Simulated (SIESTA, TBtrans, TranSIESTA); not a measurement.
# Transport through 11 atomic layers of ZnSe(001), Se-terminated, between Al(100) leads (relaxed at zero bias, lead layers held), part 3 of 4

Aim: how much does the transmission of 11 atomic layers of ZnSe(001), Se-terminated, between Al(100) leads (relaxed at zero bias, lead layers held) hang on the level of theory, and what does each level cost? The current runs along the third cell vector; the first and last atoms are layers of the leads.

SIESTA 5.4.2, TranSIESTA 5.4.2 and TBtrans 5.4.2; PBE, numerical atomic orbitals (DZP), PseudoDojo norm-conserving files converted to PSML; other levels are named step by step (the session's first sound run).

So far, conductance (G₀): step 5 (transmission at zero bias) 0.00345. Also open channels of the lead: step 5 3.17.

## 6. The junction at zero bias, case periodic cell

This step: PBE, numerical atomic orbitals (DZP), PseudoDojo norm-conserving files converted to PSML; periodic run of the junction (SIESTA 5.4.2).

Changed here: periodic cell. A periodic run needs no contour and no self-energies in its cycle; at zero bias it agrees with the open one where the leads screen well.

Input file DEV.fdf:

```
SystemLabel DEV
NumberOfAtoms 37
NumberOfSpecies 3
%block ChemicalSpeciesLabel
  1 13 Al
  2 34 Se
  3 30 Zn
%endblock ChemicalSpeciesLabel
LatticeConstant 1.0 Ang
%block LatticeVectors
  4.040000 0.000000 0.000000
  0.000000 4.040000 0.000000
  0.000000 0.000000 41.561637
%endblock LatticeVectors
AtomicCoordinatesFormat Ang
%block AtomicCoordinatesAndAtomicSpecies
  0.000000 0.000000 1.010000 1
  2.020000 2.020000 1.010000 1
  2.020000 0.000000 3.030000 1
  0.000000 2.020000 3.030000 1
  0.000000 0.000000 5.050000 1
  2.020000 2.020000 5.050000 1
  2.020000 0.000000 7.070000 1
  0.000000 2.020000 7.070000 1
  -0.000000 0.000000 8.907755 1
  2.020000 2.020000 8.955792 1
  2.020000 0.000000 10.690767 1
  0.000000 2.020000 10.875821 1
  -0.000000 0.000000 12.803717 2
  2.020000 0.000000 14.260824 3
  2.020000 2.020000 15.642280 2
  0.000000 2.020000 17.021213 3
  -0.000000 -0.000000 18.398344 2
  2.020000 -0.000000 19.772836 3
  2.020000 2.020000 21.148018 2
  -0.000000 2.020000 22.525328 3
  0.000000 0.000001 23.905382 2
  2.020000 0.000000 25.289018 3
  2.020000 2.020000 26.749376 2
  2.020000 -0.000000 28.864421 1
  0.000000 2.020000 28.678355 1
  -0.000000 -0.000000 30.613083 1
  2.020000 2.020000 30.666265 1
  2.020000 -0.000000 32.543617 1
  0.000000 2.020000 32.548880 1
  0.000000 0.000000 34.491637 1
  2.020000 2.020000 34.491637 1
  2.020000 0.000000 36.511637 1
  0.000000 2.020000 36.511637 1
  0.000000 0.000000 38.531637 1
  2.020000 2.020000 38.531637 1
  2.020000 0.000000 40.551637 1
  0.000000 2.020000 40.551637 1
%endblock AtomicCoordinatesAndAtomicSpecies
XC.Functional GGA
XC.Authors PBE
PAO.BasisSize DZP
PAO.EnergyShift 0.01 Ry
PAO.SplitNorm 0.15
Mesh.Cutoff 300 Ry
ElectronicTemperature 300 K
Spin non-polarized
MaxSCFIterations 200
SCF.MustConverge true
SCF.DM.Tolerance 0.0001
SCF.H.Tolerance 0.001 eV
SCF.Mixer.Method Pulay
SCF.Mixer.Weight 0.05
SCF.Mixer.History 10
WriteMullikenPop 1
%block kgrid.MonkhorstPack
  6 0 0 0.0
  0 6 0 0.0
  0 0 2 0.0
%endblock kgrid.MonkhorstPack
%block TS.Elecs
  Left
  Right
%endblock TS.Elecs
%block TS.Elec.Left
  HS ELEC.TSHS
  DM-init bulk
  chemical-potential Left
  semi-inf-direction -A3
  electrode-position 1
  bulk true
  Eta 0.0001 eV
  Out-of-core true
  tbt.Out-of-core false
%endblock TS.Elec.Left
%block TS.Elec.Right
  HS ELEC.TSHS
  DM-init bulk
  chemical-potential Right
  semi-inf-direction +A3
  electrode-position end -1
  bulk true
  Eta 0.0001 eV
  Out-of-core true
  tbt.Out-of-core false
%endblock TS.Elec.Right
%block TS.ChemPots
  Left
  Right
%endblock TS.ChemPots
%block TS.ChemPot.Left
  mu V/2
  contour.eq
    begin
      C-Left
      T-Left
    end
%endblock TS.ChemPot.Left
%block TS.Contour.C-Left
  part circle
  from -150.0 eV + V/2 to -10 kT + V/2
  points 40
  method g-legendre
%endblock TS.Contour.C-Left
%block TS.Contour.T-Left
  part tail
  from prev to inf
  points 10
  method g-fermi
%endblock TS.Contour.T-Left
%block TS.ChemPot.Right
  mu -V/2
  contour.eq
    begin
      C-Right
      T-Right
    end
%endblock TS.ChemPot.Right
%block TS.Contour.C-Right
  part circle
  from -150.0 eV - V/2 to -10 kT - V/2
  points 40
  method g-legendre
%endblock TS.Contour.C-Right
%block TS.Contour.T-Right
  part tail
  from prev to inf
  points 10
  method g-fermi
%endblock TS.Contour.T-Right
TS.Elecs.Neglect.Principal true
TS.Contours.Eq.Pole 2.5 eV
%block TS.Contours.nEq
  neq
%endblock TS.Contours.nEq
%block TS.Contour.nEq.neq
  part line
  from -|V|/2 - 5 kT to |V|/2 + 5 kT
  delta 0.02 eV
  method mid-rule
%endblock TS.Contour.nEq.neq
Diag.ParallelOverK true
SaveElectrostaticPotential true
DM.UseSaveDM true
SolutionMethod diagon
TS.HS.Save true
```

Started as:

```
$ OMP_NUM_THREADS=1 mpirun -n 4 siesta DEV.fdf > periodic.scf0.out
```

Output:

```text
[...]
initatomlists: Number of atoms, orbitals, and projectors:     37   541   666
siesta: k-grid: Number of k-points = 46
Attempting to read DM from file... Failed...
InitMesh: MESH = 48 x 48 x 450 = 1036800
[...]
iscf     Eharris(eV)        E_KS(eV)     FreeEng(eV)     dDmax    Ef(eV) dHmax(eV)
[...]
scf:   46   -49858.573563   -49858.573563   -49858.601688  0.000030 -3.518804  0.004148
   scf:   47   -49858.573562   -49858.573562   -49858.601688  0.000076 -3.518772  0.002632
   scf:   48   -49858.573562   -49858.573562   -49858.601688  0.000037 -3.518719  0.001313
   scf:   49   -49858.573563   -49858.573563   -49858.601688  0.000017 -3.518684  0.000922
[...]
SCF Convergence by DM+H criterion
max |DM_out - DM_in|         :     0.0000166358
max |H_out - H_in|      (eV) :     0.0009218928
SCF cycle converged after 49 iterations
siesta:         Total =  -49858.573563
siesta:         Fermi =      -3.518684
Job completed
```

The job ended after 9.8 min (4 MPI ranks of Arm Neoverse V1, shared host; peak memory 2 GiB).

Counted from each run's Fermi level, the end layer's on-site energies lie 0.11 eV from those of the bulk electrode, a step that scatters a little.

## 7. Transmission at zero bias, case periodic cell

This step: PBE, numerical atomic orbitals (DZP), PseudoDojo norm-conserving files converted to PSML; Hamiltonian of the periodic cell between leads' self-energies (TBtrans 5.4.2).

Input file TBT.fdf:

```
TS.Voltage 0 eV
TBT.HS DEV.TSHS
%block TBT.k
  12 0 0 0.0
  0 12 0 0.0
  0 0 1 0.0
%endblock TBT.k
%block TBT.Contour.line
  from -0.62 eV to 0.62 eV
  delta 0.04 eV
  method mid-rule
%endblock TBT.Contour.line
TBT.T.Bulk true
TBT.DOS.Gf true
TBT.T.Eig 0
TBT.Elecs.Eta 0.0001 eV
%include DEV.fdf
```

Started as:

```
$ OMP_NUM_THREADS=1 mpirun -n 4 tbtrans TBT.fdf > periodic.tbt0.out
```

Output:

```text
[set-up: chosen lines alone; mixer, timer, moment and ruler lines and repeats of a warning are left out throughout]
                           *  WELCOME TO TBtrans  *
reinit: Reading from file TBT.fdf
reinit: System Label: DEV
tbt: Number of transport k-points = 74
tbt: Electronic temperature (reference)             =  300.0000 K
tbt: No applied bias
tbt:           >> Electrodes <<
tbt: >> Left
tbt:   Chemical shift                               =    0.000000 eV
tbt:   Electronic temperature                       =  300.000000 K
[...]
tbt:   Electronic temperature                       =  300.000000 K
tbt:   Electrode self-energy imaginary Eta          =  0.1000E-03 eV
ts:              >> TBtrans contour <<
 Left principal cell is perfect!
 Right principal cell is perfect!
Region (21): [A]-device
  [ 9 -- 29 ]
  [ 1 -- 8 ]
  [ 9 -- 14 ]
  [ 30 -- 37 ]
  [ 23 -- 29 ]
Region (4): [TRI] device region
tbt: [memory] sum of electrode and sparse: 22.729 MB
tbt: Estimated file size of DEV.TBT.nc: 4.769 MB
[...]
Currents (ensure entire Fermi function window):
Left -> Right, V [V] / I [A]:  0.00000     V /  0.00000     A
Left -> Right, V [V] / P [W]:  0.00000     V /  0.00000     W
```

Elapsed: 85 s, on 4 MPI ranks; peak memory 0.26 GiB.

One spin. Table of transmission by energy, zero at the Fermi level:

| energy (eV) | transmission |
| --- | --- |
| -0.600 | 0.00202 |
| -0.560 | 0.00201 |
| -0.480 | 0.0131 |
| -0.440 | 0.0126 |
| -0.360 | 0.00672 |
| -0.320 | 0.00519 |
| -0.240 | 0.00377 |
| -0.200 | 0.00335 |
| -0.160 | 0.00315 |
| -0.080 | 0.00267 |
| -0.040 | 0.00319 |
| 0.000 | 0.00303 |
| 0.040 | 0.00311 |
| 0.080 | 0.00318 |
| 0.160 | 0.0133 |
| 0.200 | 0.0135 |
| 0.240 | 0.00600 |
| 0.320 | 0.00582 |
| 0.360 | 0.00774 |
| 0.440 | 0.0138 |
| 0.480 | 0.0113 |
| 0.560 | 0.0133 |
| 0.600 | 0.0154 |

The conductance is 0.00310 G0, 10 % under that of the case PBE, DZP. Per area that is a resistance of 0.678 Ω µm².

## 8. Self-consistent junction, 0 V, case basis SZP, periodic cell

This step: PBE, numerical atomic orbitals (SZP), PseudoDojo norm-conserving files converted to PSML; periodic run of the junction (SIESTA 5.4.2).

Changed here: basis SZP, periodic cell. A smaller basis is cheaper as a rule and a larger one more complete; the conductance shows what that is worth. The electrode was run again at this level first.

Changes to DEV.fdf since step 6:

```diff
@@ -56,3 +56,3 @@
 XC.Authors PBE
-PAO.BasisSize DZP
+PAO.BasisSize SZP
 PAO.EnergyShift 0.01 Ry
```

Started as:

```
$ OMP_NUM_THREADS=1 mpirun -n 4 siesta DEV.fdf > szp.scf0.out
```

Output:

```text
[...]
initatomlists: Number of atoms, orbitals, and projectors:     37   383   666
siesta: k-grid: Number of k-points = 46
Attempting to read DM from file... Failed...
InitMesh: MESH = 48 x 48 x 450 = 1036800
[...]
iscf     Eharris(eV)        E_KS(eV)     FreeEng(eV)     dDmax    Ef(eV) dHmax(eV)
[...]
scf:   57   -49847.286956   -49847.286956   -49847.315724  0.000034 -3.373872  0.002064
   scf:   58   -49847.286955   -49847.286956   -49847.315724  0.000021 -3.373926  0.001433
   scf:   59   -49847.286955   -49847.286955   -49847.315724  0.000008 -3.373932  0.001181
   scf:   60   -49847.286955   -49847.286955   -49847.315724  0.000009 -3.373882  0.000540
[...]
SCF Convergence by DM+H criterion
max |DM_out - DM_in|         :     0.0000093413
max |H_out - H_in|      (eV) :     0.0005402746
SCF cycle converged after 60 iterations
siesta:         Total =  -49847.286955
siesta:         Fermi =      -3.373882
Job completed
```

Run time: 6.4 min. Hardware: 4 MPI ranks; peak memory 1.6 GiB.

Counted from each run's Fermi level, the end layer's on-site energies lie 0.11 eV from those of the bulk electrode, a step that scatters a little. The largest force on an atom between the electrode layers is 0.80 eV/Å.

## 9. T(E) at 0 V, case basis SZP, periodic cell

This step: PBE, numerical atomic orbitals (SZP), PseudoDojo norm-conserving files converted to PSML; Hamiltonian of the periodic cell between leads' self-energies (TBtrans 5.4.2).

TBT.fdf is that of step 7.

Started as:

```
$ OMP_NUM_THREADS=1 mpirun -n 4 tbtrans TBT.fdf > szp.tbt0.out
```

Output:

```text
[set-up: chosen lines alone; mixer, timer, moment and ruler lines and repeats of a warning are left out throughout]
                           *  WELCOME TO TBtrans  *
reinit: Reading from file TBT.fdf
reinit: System Label: DEV
tbt: Number of transport k-points = 74
tbt: Electronic temperature (reference)             =  300.0000 K
tbt: No applied bias
tbt:           >> Electrodes <<
tbt: >> Left
tbt:   Chemical shift                               =    0.000000 eV
tbt:   Electronic temperature                       =  300.000000 K
[...]
tbt:   Electronic temperature                       =  300.000000 K
tbt:   Electrode self-energy imaginary Eta          =  0.1000E-03 eV
ts:              >> TBtrans contour <<
 Left principal cell is perfect!
 Right principal cell is perfect!
Region (21): [A]-device
  [ 9 -- 29 ]
  [ 1 -- 8 ]
  [ 9 -- 14 ]
  [ 30 -- 37 ]
  [ 23 -- 29 ]
Region (4): [TRI] device region
tbt: [memory] sum of electrode and sparse: 13.785 MB
tbt: Estimated file size of DEV.TBT.nc: 3.385 MB
[...]
Currents (ensure entire Fermi function window):
Left -> Right, V [V] / I [A]:  0.00000     V /  0.00000     A
Left -> Right, V [V] / P [W]:  0.00000     V /  0.00000     W
```

It took 32 s on 4 MPI ranks; peak memory 0.24 GiB.

One spin. The transmission by energy, zero at the Fermi level:

energy (eV), transmission and a bar from the least value:
```
   -0.600    0.00050 ########
   -0.560    0.00062 ############
   -0.520    0.00083 ##################
   -0.480    0.00094 #####################
   -0.440    0.00092 #####################
   -0.400    0.00084 ##################
   -0.360    0.00102 ########################
   -0.320    0.00058 ##########
   -0.280    0.00047 #######
   -0.240    0.00046 #######
   -0.200    0.00046 #######
   -0.160    0.00052 ########
   -0.120    0.00034 ###
   -0.080    0.00052 #########
   -0.040    0.00047 #######
    0.000    0.00039 ####
    0.040    0.00028 #
    0.080    0.00025 
    0.120    0.00024 
    0.160    0.00029 #
    0.200    0.00034 ###
    0.240    0.00039 #####
    0.280    0.00040 #####
    0.320    0.00059 ###########
    0.360    0.00049 ########
    0.400    0.00061 ###########
    0.440    0.00058 ##########
    0.480    0.00045 ######
    0.520    0.00057 ##########
    0.560    0.00106 #########################
    0.600    0.00122 ##############################
```

The conductance is 3.8e-4 G0, 0.11 times that of the case PBE, DZP. Per area that is a resistance of 5.60 Ω µm².

## 10. Self-consistent junction, 0 V, case functional LDA, periodic cell

This step: LDA, numerical atomic orbitals (DZP), PseudoDojo norm-conserving files converted to PSML; periodic run of the junction (SIESTA 5.4.2).

Changed here: functional LDA, periodic cell. The functional moves the levels of the channel against the Fermi level. The electrode was run again at this level first.

Changes to DEV.fdf since step 8:

```diff
@@ -54,5 +54,5 @@
 %endblock AtomicCoordinatesAndAtomicSpecies
-XC.Functional GGA
-XC.Authors PBE
-PAO.BasisSize SZP
+XC.Functional LDA
+XC.Authors PW92
+PAO.BasisSize DZP
 PAO.EnergyShift 0.01 Ry
```

Started as:

```
$ OMP_NUM_THREADS=1 mpirun -n 4 siesta DEV.fdf > lda.scf0.out
```

Output:

```text
[...]
initatomlists: Number of atoms, orbitals, and projectors:     37   541   666
siesta: k-grid: Number of k-points = 46
Attempting to read DM from file... Failed...
InitMesh: MESH = 48 x 48 x 450 = 1036800
[...]
iscf     Eharris(eV)        E_KS(eV)     FreeEng(eV)     dDmax    Ef(eV) dHmax(eV)
[...]
scf:   53   -49864.625193   -49864.625193   -49864.651457  0.000016 -3.778461  0.001313
   scf:   54   -49864.625193   -49864.625193   -49864.651457  0.000033 -3.778518  0.001263
   scf:   55   -49864.625193   -49864.625193   -49864.651457  0.000027 -3.778556  0.001065
   scf:   56   -49864.625192   -49864.625193   -49864.651457  0.000035 -3.778588  0.000599
[...]
SCF Convergence by DM+H criterion
max |DM_out - DM_in|         :     0.0000348963
max |H_out - H_in|      (eV) :     0.0005992078
SCF cycle converged after 56 iterations
siesta:         Total =  -49864.625193
siesta:         Fermi =      -3.778588
Job completed
```

Run time: 11 min. Hardware: 4 MPI ranks; peak memory 2 GiB.

Counted from each run's Fermi level, the end layer's on-site energies lie 0.12 eV from those of the bulk electrode, a step that scatters a little.

## 11. Transmission at zero bias, case functional LDA, periodic cell

This step: LDA, numerical atomic orbitals (DZP), PseudoDojo norm-conserving files converted to PSML; Hamiltonian of the periodic cell between leads' self-energies (TBtrans 5.4.2).

TBT.fdf is that of step 9.

Started as:

```
$ OMP_NUM_THREADS=1 mpirun -n 4 tbtrans TBT.fdf > lda.tbt0.out
```

Output:

```text
[set-up: chosen lines alone; mixer, timer, moment and ruler lines and repeats of a warning are left out throughout]
                           *  WELCOME TO TBtrans  *
reinit: Reading from file TBT.fdf
reinit: System Label: DEV
tbt: Number of transport k-points = 74
tbt: Electronic temperature (reference)             =  300.0000 K
tbt: No applied bias
tbt:           >> Electrodes <<
tbt: >> Left
tbt:   Chemical shift                               =    0.000000 eV
tbt:   Electronic temperature                       =  300.000000 K
[...]
tbt:   Electronic temperature                       =  300.000000 K
tbt:   Electrode self-energy imaginary Eta          =  0.1000E-03 eV
ts:              >> TBtrans contour <<
 Left principal cell is perfect!
 Right principal cell is perfect!
Region (21): [A]-device
  [ 9 -- 29 ]
  [ 1 -- 8 ]
  [ 9 -- 14 ]
  [ 30 -- 37 ]
  [ 23 -- 29 ]
Region (4): [TRI] device region
tbt: [memory] sum of electrode and sparse: 22.713 MB
tbt: Estimated file size of DEV.TBT.nc: 4.769 MB
[...]
Currents (ensure entire Fermi function window):
Left -> Right, V [V] / I [A]:  0.00000     V /  0.00000     A
Left -> Right, V [V] / P [W]:  0.00000     V /  0.00000     W
```

Elapsed: 86 s, on 4 MPI ranks; peak memory 0.26 GiB.

One spin. The transmission by energy, zero at the Fermi level:

energy (eV), transmission and a bar:
```
   -0.600     0.0052 ##
   -0.560     0.0038 #
   -0.520     0.0030 
   -0.480     0.0132 ##########
   -0.440     0.0196 #################
   -0.400     0.0140 ###########
   -0.360     0.0097 #######
   -0.320     0.0072 ####
   -0.280     0.0062 ###
   -0.240     0.0052 ##
   -0.200     0.0047 ##
   -0.160     0.0043 #
   -0.120     0.0040 #
   -0.080     0.0046 ##
   -0.040     0.0050 ##
    0.000     0.0054 ##
    0.040     0.0058 ###
    0.080     0.0065 ###
    0.120     0.0074 ####
    0.160     0.0081 #####
    0.200     0.0330 ##############################
    0.240     0.0095 ######
    0.280     0.0075 ####
    0.320     0.0071 ####
    0.360     0.0091 ######
    0.400     0.0139 ###########
    0.440     0.0160 #############
    0.480     0.0159 #############
    0.520     0.0178 ###############
    0.560     0.0200 #################
    0.600     0.0238 #####################
```

The conductance is 0.00547 G0, 1.6 times that of the case PBE, DZP. The thermopower is negative, since T(E) rises through the Fermi level. A single transverse k-point gives 43 % of T at the Fermi level, so the value hangs on the mesh. Per area that is a resistance of 0.385 Ω µm².

## 12. The junction at zero bias

This step: PBE, numerical atomic orbitals (DZP), PseudoDojo norm-conserving files converted to PSML; periodic run of the junction (SIESTA 5.4.2).

 The transverse mesh named in this case acts in the transmission step alone.

Changes to DEV.fdf since step 10:

```diff
@@ -54,4 +54,4 @@
 %endblock AtomicCoordinatesAndAtomicSpecies
-XC.Functional LDA
-XC.Authors PW92
+XC.Functional GGA
+XC.Authors PBE
 PAO.BasisSize DZP
```

Started as:

```
$ OMP_NUM_THREADS=1 mpirun -n 4 siesta DEV.fdf > dense.scf0.out
```

Output:

```text
[...]
initatomlists: Number of atoms, orbitals, and projectors:     37   541   666
siesta: k-grid: Number of k-points = 46
Attempting to read DM from file... Failed...
InitMesh: MESH = 48 x 48 x 450 = 1036800
[...]
iscf     Eharris(eV)        E_KS(eV)     FreeEng(eV)     dDmax    Ef(eV) dHmax(eV)
[...]
scf:   46   -49858.573563   -49858.573563   -49858.601688  0.000030 -3.518804  0.004148
   scf:   47   -49858.573562   -49858.573562   -49858.601688  0.000076 -3.518772  0.002632
   scf:   48   -49858.573562   -49858.573562   -49858.601688  0.000037 -3.518719  0.001313
   scf:   49   -49858.573563   -49858.573563   -49858.601688  0.000017 -3.518684  0.000922
[...]
SCF Convergence by DM+H criterion
max |DM_out - DM_in|         :     0.0000166358
max |H_out - H_in|      (eV) :     0.0009218928
SCF cycle converged after 49 iterations
siesta:         Total =  -49858.573563
siesta:         Fermi =      -3.518684
Job completed
```

It took 9.7 min on 4 MPI ranks; peak memory 2 GiB.

Counted from each run's Fermi level, the end layer's on-site energies lie 0.11 eV from those of the bulk electrode, a step that scatters a little.

(Part 3 of 4 ends here.)

[Logs are printed without paths, hosts, clocks, repeated set-up lines and the standing remarks that a program may print on its own settings, such as how far it seeks lower states.]

[Hosts, paths, dates, database ids (printed as entryN), source tags and the programs' standing remarks are cut or masked in the printed files.]

[The hand estimate by Mott's formula is printed only where it lies within 25 % of the full integral.]
